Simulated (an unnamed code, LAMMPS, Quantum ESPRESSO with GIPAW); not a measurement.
# Si3Al4Sr2K4O16: predicting 39K, 29Si and 17O parameters site by site

The model is an aluminosilicate glass of 29 atoms, Si3Al4Sr2K4O16, relaxed by DFT.

```
Si Al Sr K O
1.0
     7.71202    0.00000    0.00000
     0.00000    7.71202    0.00000
     0.00000    0.00000    7.71202
Si Al Sr K O
3 4 2 4 16
Direct
  0.24699 0.71689 0.07183
  0.48361 0.04654 0.08609
  0.07251 0.84954 0.73221
  0.76668 0.10417 0.80498
  0.12872 0.55866 0.41638
  0.77345 0.38631 0.52590
  0.46575 0.43590 0.23989
  0.89318 0.16374 0.23432
  0.80702 0.56662 0.95920
  0.75820 0.78649 0.44674
  0.40392 0.12966 0.49448
  0.44598 0.72602 0.69478
  0.20624 0.30876 0.84016
  0.55251 0.04882 0.88500
  0.14955 0.69998 0.87956
  0.73736 0.16539 0.58426
  0.42086 0.59180 0.06890
  0.63490 0.98536 0.21749
  0.87156 0.25488 0.94359
  0.71100 0.53764 0.67766
  0.34581 0.49356 0.42471
  0.68557 0.42416 0.30255
  0.09381 0.64916 0.20226
  0.30625 0.91759 0.10834
  0.99487 0.38148 0.45421
  0.87432 0.89196 0.80131
  0.19854 0.00959 0.71304
  0.07408 0.73294 0.55398
  0.39898 0.23551 0.14491
```

Atoms are numbered through the whole cell, in this order.

| atom | surroundings | further | mean bond (Å) | bridge angle (°) |
| --- | --- | --- | --- | --- |
| Si1 | Q4 | next 2 Al, 2 Si | 1.649 | 130 |
| Si2 | Q3 | next 2 Al, 1 Si | 1.654 | 136 |
| Si3 | Q3 | next 2 Al, 1 Si | 1.649 | 139 |
| K10 | K[7] | - | 2.901 | - |
| K11 | K[6] | - | 2.859 | - |
| K12 | K[7] | - | 2.874 | - |
| K13 | K[7] | - | 3.028 | - |
| O14 | bridging Al-O-Si | near 3 K | 1.727 | 128 |
| O15 | bridging Si-O-Si | near 2 K, 1 Sr | 1.696 | 134 |
| O16 | bridging Al-O-Al | near 2 K, 1 Sr | 1.782 | 118 |
| O17 | bridging Al-O-Si | near 2 K, 1 Sr | 1.735 | 122 |
| O18 | non-bridging Si-O | near 2 K, 1 Sr | 1.616 | - |
| O19 | non-bridging Al-O | near 1 K, 2 Sr | 1.774 | - |
| O20 | non-bridging Al-O | near 2 K, 1 Sr | 1.722 | - |
| O21 | bridging Al-O-Al | near 2 K | 1.753 | 123 |
| O22 | bridging Al-O-Al | near 1 K, 2 Sr | 1.819 | 127 |
| O23 | bridging Al-O-Si | near 1 K, 1 Sr | 1.725 | 125 |
| O24 | bridging Si-O-Si | - | 1.669 | 139 |
| O25 | bridging Al-O-Al | near 1 K, 1 Sr | 1.766 | 127 |
| O26 | bridging Al-O-Si | near 1 K, 1 Sr | 1.743 | 127 |
| O27 | non-bridging Si-O | near 3 K | 1.578 | - |
| O28 | bridging Al-O-Si | near 2 K | 1.703 | 157 |
| O29 | bridging Al-O-Si | near 2 K | 1.723 | 139 |

Estimate the calculated NMR parameters of the sites listed (PBE; shieldings by GIPAW, field gradients by a separate PAW run).

To turn shieldings into shifts, lines fitted to measured solids are used. 29Si: δ = (307.4 − σ) / 1.249, zero at TMS, fitted to 10 measured sites in Al2Si2O5(OH)4, Al2SiO5, BaSiO3, Li2Si2O5, LiAlSi2O6, Mg3Si4O10(OH)2, SiO2, SrLi2SiO4 and Zn4Si2O7(OH)2·H2O, with a scatter of 1.5 ppm (standard error over the points kept). Those crystals were relaxed in atoms and cell by the unnamed code on the PAW set used for this model (soft_2). The σ that goes into the line is σ_iso plus the shape term of a spherical sample, 7.8 ppm here. The silicon line rests on four-coordinate oxides alone.

σ_iso holds no macroscopic shape term. C_Q is for 39K and 17O.

| atom | σ_iso (ppm) | span (ppm) | δ_iso (ppm) | C_Q (MHz) | η_Q |
| --- | --- | --- | --- | --- | --- |
| Si1 | 404.4 | 43.8 | -83.9 | - | - |
| Si2 | 403.5 | 80.2 | -83.2 | - | - |
| Si3 | 404.9 | 136.7 | -84.3 | - | - |
| K10 | 1128.7 | 129.6 | - | -8.45 | 0.48 |
| K11 | 1142.8 | 109.7 | - | -5.57 | 0.88 |
| K12 | 1145.1 | 103.9 | - | -7.21 | 0.80 |
| K13 | 1183.0 | 30.2 | - | 3.48 | 0.98 |
| O14 | 193.6 | - | - | -4.15 | 0.29 |
| O15 | 161.9 | - | - | -4.83 | 0.43 |
| O16 | 185.9 | - | - | -2.24 | 0.93 |
| O17 | 192.5 | - | - | -4.01 | 0.66 |
| O18 | 107.5 | - | - | -2.90 | 0.08 |
| O19 | 31.5 | - | - | -2.01 | 0.14 |
| O20 | 52.9 | - | - | -1.50 | 0.21 |
| O21 | 194.9 | - | - | -2.06 | 0.42 |
| O22 | 170.8 | - | - | -2.37 | 0.28 |
| O23 | 186.5 | - | - | -3.51 | 0.45 |
| O24 | 192.0 | - | - | -5.62 | 0.33 |
| O25 | 161.3 | - | - | -1.75 | 0.85 |
| O26 | 181.2 | - | - | -3.68 | 0.44 |
| O27 | 138.5 | - | - | -2.60 | 0.36 |
| O28 | 188.1 | - | - | -4.61 | 0.30 |
| O29 | 185.4 | - | - | -4.28 | 0.20 |

The mean 29Si shift doesn't fall clearly at every step from Q3 to Q4 here (-0.2 ppm per bridge), as the usual order would have it; the classes hold few atoms. Non-bridging oxygens have smaller couplings than bridging ones (mean P_Q 2.3 against 3.7 MHz), as their bonds to the modifiers are more ionic. Al-O-Si bridges have a mean P_Q of 4.2 MHz and Si-O-Si bridges 5.3 MHz, the drop that parts them in ¹⁷O MQMAS. A cell this small, quenched at 20 K/ps, samples local units but gives no reliable shares of them. Strain and the lack of motion tend to raise the couplings of tetrahedral and modifier sites above measured ones. Non-bridging oxygen on aluminium is rare in real glasses unless modifiers are in large excess, and a fast quench makes more of it. In tests on four oxide crystals this set-up gave field gradients 4 to 9 % above those of a second PAW code at oxygen, and 6 % below at Al in corundum. Semilocal functionals place the empty d states of Sr too low, which deshields neighbouring O and F too much. The response used a single k-point, (¼, ¼, ¼). In tests on three oxide cells of about 25 atoms that left errors of 1 to 3.5 ppm on Si and Al, under 1 ppm on B, Li and H and 5 to 12 ppm on O (r.m.s., against a shifted 2×2×2 mesh); other nuclei were not tested. Spans missed by up to 10 ppm on Si and Al and by tens of ppm on O, so none are given for anions.

Measured cost of this study's runs, whether or not they are used above (K4Sr2Al4Si3O16, 29 atoms), on shared hosts:

| program | run | level | k-mesh | cutoff | hardware | wall time |
| --- | --- | --- | --- | --- | --- | --- |
| unnamed code | cell relaxation | PBE | 2×2×2 | 420 eV | 4 threads of Arm Neoverse V2 | 1.7 min |
| unnamed code | SCF and fields at the nuclei | PBE | 2×2×2 | 420 eV | 2 threads of Intel Xeon at 2.30GHz | 16 s |

Each time is that of one step. Some steps read the files of earlier runs, which need not all be listed here.

[Logs are printed without paths, hosts, clocks, repeated set-up lines and the standing remarks that a program may print on its own settings, such as how far it seeks lower states.]

[Hosts, paths, dates, database ids (printed as entryN), source tags and the programs' standing remarks are cut or masked in the printed files.]

[Where a shifted k mesh is named, it is that of the shielding runs; field gradients and relaxations by the unnamed code can have run on the unshifted mesh.]

[This study's Quantum ESPRESSO runs used a patched development version (8.0dev).]
